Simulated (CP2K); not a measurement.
# Core excitations of formamide monohydrate, part 2 of 3

Aim: the absorption lines of gas-phase formamide monohydrate (N K and O K edges), atom by atom, and how they depend on functional, basis and the core-level correction.

CP2K 2026.2; core excitations of formamide monohydrate by linear-response TDDFT with core-valence separation.

So far. Step 2 (Relaxing the start structure): The optimisation converged. Bond lengths (Å): N1–C2 1.353, C2–O3 1.237, N–H 1.013 to 1.022, C–H 1.109, O–H 0.970 to 0.991. Step 4 (GW2X correction, N K edge): Against PBEh(45%) in aug-cc-pVDZ, the leading line moves by +5.49 eV, to 403.15 eV.

### 5. O K edge, PBEh(45%), aug-cc-pVDZ

Level of this step: core excitations by linear-response TDDFT with core-valence separation, all-electron GAPW, PBEh(45%) (CP2K).

These atoms are excited: O3 (bonded to C, takes 1 H bond) and O4 (bonded to 2 H, gives 1 H bond, takes 1).

Input file run.inp:

```
&GLOBAL
  PROJECT mol
  RUN_TYPE ENERGY
  PRINT_LEVEL LOW
  PREFERRED_DIAG_LIBRARY SCALAPACK
&END GLOBAL
&FORCE_EVAL
  &DFT
    BASIS_SET_FILE_NAME EMSL_BASIS_SETS
    POTENTIAL_FILE_NAME POTENTIAL
    AUTO_BASIS RI_XAS MEDIUM
    CHARGE 0
    &MGRID
      CUTOFF 300
      REL_CUTOFF 50
      NGRIDS 5
    &END MGRID
    &QS
      METHOD GAPW
    &END QS
    &POISSON
      PERIODIC NONE
      PSOLVER WAVELET
    &END POISSON
    &SCF
      SCF_GUESS RESTART
      EPS_SCF 1.0E-07
      MAX_SCF 60
    &END SCF
    &XC
      &XC_FUNCTIONAL
        &HYB_GGA_XC_PBEH
          _BETA 0.45
        &END HYB_GGA_XC_PBEH
      &END XC_FUNCTIONAL
      &HF
        FRACTION 0.45
        &MEMORY
          MAX_MEMORY 4800
        &END MEMORY
      &END HF
    &END XC
    &XAS_TDP
      &DONOR_STATES
        DEFINE_EXCITED BY_INDEX
        ATOM_LIST 3 4
        STATE_TYPES 1s 1s
        N_SEARCH 4
        LOCALIZE
      &END DONOR_STATES
      TAMM_DANCOFF T
      N_EXCITED 24
      GRID O 150 200
      &KERNEL
        RI_REGION 3
        &XC_FUNCTIONAL
          &HYB_GGA_XC_PBEH
            _BETA 0.45
          &END HYB_GGA_XC_PBEH
        &END XC_FUNCTIONAL
        &EXACT_EXCHANGE
          FRACTION 0.45
        &END EXACT_EXCHANGE
      &END KERNEL
    &END XAS_TDP
    &LOCALIZE
    &END LOCALIZE
  &END DFT
  &SUBSYS
    &CELL
      ABC 13 13 13
      PERIODIC NONE
    &END CELL
    &TOPOLOGY
      &CENTER_COORDINATES
      &END CENTER_COORDINATES
    &END TOPOLOGY
    &COORD
      N     0.173810    0.439417   -1.108661
      C    -1.003613   -0.144973   -0.790112
      O    -1.268294   -0.638628    0.312899
      O     1.127358   -0.104790    1.639717
      H     0.312673    0.857261   -2.020454
      H     0.902008    0.519857   -0.395980
      H    -1.738583   -0.152612   -1.620758
      H     0.210587   -0.412953    1.421871
      H     1.284053   -0.362577    2.561478
    &END COORD
    &KIND N
      BASIS_SET aug-cc-pVDZ
      POTENTIAL ALL
    &END KIND
    &KIND C
      BASIS_SET aug-cc-pVDZ
      POTENTIAL ALL
    &END KIND
    &KIND O
      BASIS_SET aug-cc-pVDZ
      POTENTIAL ALL
    &END KIND
    &KIND H
      BASIS_SET aug-cc-pVDZ
      POTENTIAL ALL
    &END KIND
  &END SUBSYS
&END FORCE_EVAL
```

Started as:

```console
$ OMP_NUM_THREADS=2 cp2k.psmp -i run.inp -o run.out
```

Numbers of over 12 decimals in the logs are rounded to 6 here.

The program printed:

```text
 [... SCF ...]
 Total energy:                                              -246.113503
 [...]
  # Start of calculations for donor state of type 1s for atom   3 of kind O
    The following localized MO(s) have been associated with the donor state(s)
    based on the overlap with the components of a minimal STO basis:
                                             Spin   MO index     overlap(sum)
                                                1          1          0.99641
[...]
Mulliken population analysis retricted to the associated MO(s) yields:
                                                  Spin  MO index     charge
                                                     1         2      0.998
    Calculations done:
    First singlet XAS excitation energy (eV):                529.800680
  !===========================================================================!
  !     End of TDDFPT driven X-rays absorption spectroscopy calculations      !
  !===========================================================================!
 ENERGY| Total FORCE_EVAL ( QS ) energy [hartree]           -246.113503
```

Run time: 18 s. Hardware: 2 threads of Arm Neoverse V1, shared host; peak memory 1.4 GiB.

137 basis functions. The leading line of an atom is its first one with 35 % of the strongest within 2.5 eV of its lowest line over the strength cut. The first lines with a strength over 0.0015, states within 0.01 eV together:

```
                                       atom  energy (eV)  states  strength, one atom
           O3 (bonded to C, takes 1 H bond)       527.63       1              0.0356
                                                  530.95       1              0.0020
                                                  531.77       1              0.0015
                                                  532.41       1              0.0024
                                                  533.26       1              0.0022
                                                  533.68       1              0.0068
                                                  534.54       1              0.0015
O4 (bonded to 2 H, gives 1 H bond, takes 1)       529.80       1              0.0138
                                                  531.27       1              0.0037
                                                  531.87       1              0.0041
                                                  532.05       1              0.0144
                                                  532.58       1              0.0027
                                                  532.69       1              0.0080
                                                  533.32       1              0.0042
```

On this uncorrected scale the thresholds (GW2X ionisation energy less its shift, from the run below) lie at O3 532.7 and O4 532.6 eV; lines above them are discretised continuum.

Broadened with Gaussians of full width 0.5 eV, alike atoms added (oscillator strength per eV; rows of zeros left out):

```
E (eV)    sum     O3     O4
527.00  0.001  0.001  0.000
527.25  0.014  0.014  0.000
527.50  0.056  0.056  0.000
527.75  0.056  0.056  0.000
528.00  0.015  0.015  0.000
528.25  0.001  0.001  0.000
529.25  0.001  0.000  0.001
529.50  0.010  0.000  0.010
529.75  0.025  0.000  0.025
530.00  0.017  0.000  0.017
530.25  0.003  0.000  0.003
530.50  0.001  0.000  0.000
530.75  0.003  0.002  0.000
531.00  0.007  0.004  0.003
531.25  0.010  0.002  0.009
531.50  0.010  0.001  0.009
531.75  0.021  0.003  0.018
532.00  0.035  0.002  0.033
532.25  0.026  0.004  0.023
532.50  0.023  0.005  0.018
532.75  0.021  0.002  0.019
533.00  0.011  0.003  0.009
533.25  0.015  0.006  0.009
533.50  0.029  0.011  0.017
533.75  0.052  0.014  0.038
534.00  0.051  0.007  0.044
534.25  0.030  0.005  0.025
534.50  0.022  0.012  0.010
534.75  0.027  0.016  0.011
535.00  0.029  0.016  0.013
535.25  0.030  0.025  0.006
535.50  0.019  0.016  0.003
535.75  0.007  0.004  0.003
536.00  0.005  0.003  0.002
536.25  0.015  0.013  0.002
536.50  0.031  0.028  0.003
536.75  0.024  0.022  0.002
537.00  0.008  0.008  0.000
537.25  0.005  0.004  0.001
537.50  0.017  0.012  0.005
537.75  0.029  0.021  0.008
```

### 6. GW2X correction, O K edge

Changed: GW2X switched on. The orbitals of the earlier run with this functional and basis are copied in, so most of the SCF is skipped.

run.inp: that of step 5 with these lines changed.

```diff
@@ -64,2 +64,4 @@
       &END KERNEL
+      &GW2X
+      &END GW2X
     &END XAS_TDP
```

The program printed:

```text
 [... SCF ...]
 Total energy:                                              -246.113503
 [...]
  # Start of calculations for donor state of type 1s for atom   3 of kind O
    The following localized MO(s) have been associated with the donor state(s)
    based on the overlap with the components of a minimal STO basis:
                                             Spin   MO index     overlap(sum)
                                                1          1          0.99641
[...]
4                        0.000022
      Final GW2X shift for this donor MO (eV):   5.860972
    Calculations done:
    First singlet XAS excitation energy (eV):                535.661652
    Ionization potentials for XPS (GW2X):                    538.462088
  !===========================================================================!
  !     End of TDDFPT driven X-rays absorption spectroscopy calculations      !
  !===========================================================================!
 ENERGY| Total FORCE_EVAL ( QS ) energy [hartree]           -245.001702
```

Wall time 19 s (2 threads); peak memory 1.4 GiB.

The closing ENERGY line (-245.002 Ha) differs from the SCF total energy (-246.114 Ha); it is printed after the GW2X step and isn't used here.

Against PBEh(45%) in aug-cc-pVDZ, the leading lines move by +4.70 eV (O3, to 532.33) and +5.86 eV (O4, to 535.66).

```
atom  GW2X shift (eV)  core ionisation energy (eV)  leading line (eV)  term value (eV)
  O3             4.71                       537.40             532.33             5.07
  O4             5.86                       538.46             535.66             2.80
```

### 7. Another functional, N K edge

Changed: functional from PBEh(45%) to PBE0.

Input file run.inp:

```
&GLOBAL
  PROJECT mol
  RUN_TYPE ENERGY
  PRINT_LEVEL LOW
  PREFERRED_DIAG_LIBRARY SCALAPACK
&END GLOBAL
&FORCE_EVAL
  &DFT
    BASIS_SET_FILE_NAME EMSL_BASIS_SETS
    POTENTIAL_FILE_NAME POTENTIAL
    AUTO_BASIS RI_XAS MEDIUM
    CHARGE 0
    &MGRID
      CUTOFF 300
      REL_CUTOFF 50
      NGRIDS 5
    &END MGRID
    &QS
      METHOD GAPW
    &END QS
    &POISSON
      PERIODIC NONE
      PSOLVER WAVELET
    &END POISSON
    &SCF
      SCF_GUESS ATOMIC
      EPS_SCF 1.0E-07
      MAX_SCF 60
    &END SCF
    &XC
      &XC_FUNCTIONAL
        &HYB_GGA_XC_PBEH
        &END HYB_GGA_XC_PBEH
      &END XC_FUNCTIONAL
      &HF
        FRACTION 0.25
        &MEMORY
          MAX_MEMORY 4800
        &END MEMORY
      &END HF
    &END XC
    &XAS_TDP
      &DONOR_STATES
        DEFINE_EXCITED BY_INDEX
        ATOM_LIST 1
        STATE_TYPES 1s
        N_SEARCH 4
        LOCALIZE
      &END DONOR_STATES
      TAMM_DANCOFF T
      N_EXCITED 24
      GRID N 150 200
      &KERNEL
        RI_REGION 3
        &XC_FUNCTIONAL
          &HYB_GGA_XC_PBEH
          &END HYB_GGA_XC_PBEH
        &END XC_FUNCTIONAL
        &EXACT_EXCHANGE
          FRACTION 0.25
        &END EXACT_EXCHANGE
      &END KERNEL
    &END XAS_TDP
    &LOCALIZE
    &END LOCALIZE
  &END DFT
  &SUBSYS
    &CELL
      ABC 13 13 13
      PERIODIC NONE
    &END CELL
    &TOPOLOGY
      &CENTER_COORDINATES
      &END CENTER_COORDINATES
    &END TOPOLOGY
    &COORD
      N     0.173810    0.439417   -1.108661
      C    -1.003613   -0.144973   -0.790112
      O    -1.268294   -0.638628    0.312899
      O     1.127358   -0.104790    1.639717
      H     0.312673    0.857261   -2.020454
      H     0.902008    0.519857   -0.395980
      H    -1.738583   -0.152612   -1.620758
      H     0.210587   -0.412953    1.421871
      H     1.284053   -0.362577    2.561478
    &END COORD
    &KIND N
      BASIS_SET aug-cc-pVDZ
      POTENTIAL ALL
    &END KIND
    &KIND C
      BASIS_SET aug-cc-pVDZ
      POTENTIAL ALL
    &END KIND
    &KIND O
      BASIS_SET aug-cc-pVDZ
      POTENTIAL ALL
    &END KIND
    &KIND H
      BASIS_SET aug-cc-pVDZ
      POTENTIAL ALL
    &END KIND
  &END SUBSYS
&END FORCE_EVAL
```

The program printed:

```text
 [... SCF ...]
 Total energy:                                              -246.108591
 [...]
  # Start of calculations for donor state of type 1s for atom   1 of kind N
    The following localized MO(s) have been associated with the donor state(s)
    based on the overlap with the components of a minimal STO basis:
                                             Spin   MO index     overlap(sum)
                                                1          3          0.99385
    The next best overlap for spin 1 is 0.00000 for MO with index    1
    Mulliken population analysis retricted to the associated MO(s) yields:
                                                  Spin  MO index     charge
                                                     1         3      0.994
    Calculations done:
    First singlet XAS excitation energy (eV):                390.358102
  !===========================================================================!
  !     End of TDDFPT driven X-rays absorption spectroscopy calculations      !
  !===========================================================================!
 ENERGY| Total FORCE_EVAL ( QS ) energy [hartree]           -246.108591
```

It took 54 s on 2 threads; peak memory 1.4 GiB; 88 s of CPU time.

Against PBEh(45%) in aug-cc-pVDZ, the leading line moves by -7.30 eV, to 390.36 eV; the strength of N1's goes from 0.0226 to 0.0173. The next line of N1 over the strength cut lies 0.77 eV higher, against 0.91.

### 8. Another basis, N K edge

Changed: basis from aug-cc-pVDZ to 6-31G*.

Input file run.inp:

```
&GLOBAL
  PROJECT mol
  RUN_TYPE ENERGY
  PRINT_LEVEL LOW
  PREFERRED_DIAG_LIBRARY SCALAPACK
&END GLOBAL
&FORCE_EVAL
  &DFT
    BASIS_SET_FILE_NAME EMSL_BASIS_SETS
    POTENTIAL_FILE_NAME POTENTIAL
    AUTO_BASIS RI_XAS MEDIUM
    CHARGE 0
    &MGRID
      CUTOFF 300
      REL_CUTOFF 50
      NGRIDS 5
    &END MGRID
    &QS
      METHOD GAPW
    &END QS
    &POISSON
      PERIODIC NONE
      PSOLVER WAVELET
    &END POISSON
    &SCF
      SCF_GUESS ATOMIC
      EPS_SCF 1.0E-07
      MAX_SCF 60
    &END SCF
    &XC
      &XC_FUNCTIONAL
        &HYB_GGA_XC_PBEH
          _BETA 0.45
        &END HYB_GGA_XC_PBEH
      &END XC_FUNCTIONAL
      &HF
        FRACTION 0.45
        &MEMORY
          MAX_MEMORY 4800
        &END MEMORY
      &END HF
    &END XC
    &XAS_TDP
      &DONOR_STATES
        DEFINE_EXCITED BY_INDEX
        ATOM_LIST 1
        STATE_TYPES 1s
        N_SEARCH 4
        LOCALIZE
      &END DONOR_STATES
      TAMM_DANCOFF T
      N_EXCITED 24
      GRID N 150 200
      &KERNEL
        RI_REGION 3
        &XC_FUNCTIONAL
          &HYB_GGA_XC_PBEH
            _BETA 0.45
          &END HYB_GGA_XC_PBEH
        &END XC_FUNCTIONAL
        &EXACT_EXCHANGE
          FRACTION 0.45
        &END EXACT_EXCHANGE
      &END KERNEL
    &END XAS_TDP
    &LOCALIZE
    &END LOCALIZE
  &END DFT
  &SUBSYS
    &CELL
      ABC 13 13 13
      PERIODIC NONE
    &END CELL
    &TOPOLOGY
      &CENTER_COORDINATES
      &END CENTER_COORDINATES
    &END TOPOLOGY
    &COORD
      N     0.173810    0.439417   -1.108661
      C    -1.003613   -0.144973   -0.790112
      O    -1.268294   -0.638628    0.312899
      O     1.127358   -0.104790    1.639717
      H     0.312673    0.857261   -2.020454
      H     0.902008    0.519857   -0.395980
      H    -1.738583   -0.152612   -1.620758
      H     0.210587   -0.412953    1.421871
      H     1.284053   -0.362577    2.561478
    &END COORD
    &KIND N
      BASIS_SET 6-31G*
      POTENTIAL ALL
    &END KIND
    &KIND C
      BASIS_SET 6-31G*
      POTENTIAL ALL
    &END KIND
    &KIND O
      BASIS_SET 6-31G*
      POTENTIAL ALL
    &END KIND
    &KIND H
      BASIS_SET 6-31G*
      POTENTIAL ALL
    &END KIND
  &END SUBSYS
&END FORCE_EVAL
```

The program printed:

```text
 [... SCF ...]
 Total energy:                                              -246.045179
 [...]
  # Start of calculations for donor state of type 1s for atom   1 of kind N
    The following localized MO(s) have been associated with the donor state(s)
    based on the overlap with the components of a minimal STO basis:
                                             Spin   MO index     overlap(sum)
                                                1          3          0.99829
    The next best overlap for spin 1 is 0.00000 for MO with index    1
    Mulliken population analysis retricted to the associated MO(s) yields:
                                                  Spin  MO index     charge
                                                     1         3      0.999
    Calculations done:
    First singlet XAS excitation energy (eV):                397.835390
  !===========================================================================!
  !     End of TDDFPT driven X-rays absorption spectroscopy calculations      !
  !===========================================================================!
 ENERGY| Total FORCE_EVAL ( QS ) energy [hartree]           -246.045179
```

Elapsed: 36 s, on 2 threads; peak memory 1.1 GiB; 54 s of CPU time.

Against PBEh(45%) in aug-cc-pVDZ, the leading line moves by +0.17 eV, to 397.83 eV. The next line of N1 over the strength cut lies 1.54 eV higher, against 0.91.

```
                                    atom  energy (eV)  states  strength, one atom
N1 (bonded to C and 2 H, gives 1 H bond)       397.83       1              0.0220
                                               399.37       1              0.0247
                                               400.86       1              0.0273
                                               402.75       1              0.0147
```

(Part 2 of 3 ends here.)

[Banner, clock and machine lines of the logs are left out without a mark of their own.]

[Logs are printed without paths, hosts, clocks, repeated set-up lines and the standing remarks that a program may print on its own settings, such as how far it seeks lower states.]

[Hosts, paths, dates, database ids (printed as entryN), source tags and the programs' standing remarks are cut or masked in the printed files.]
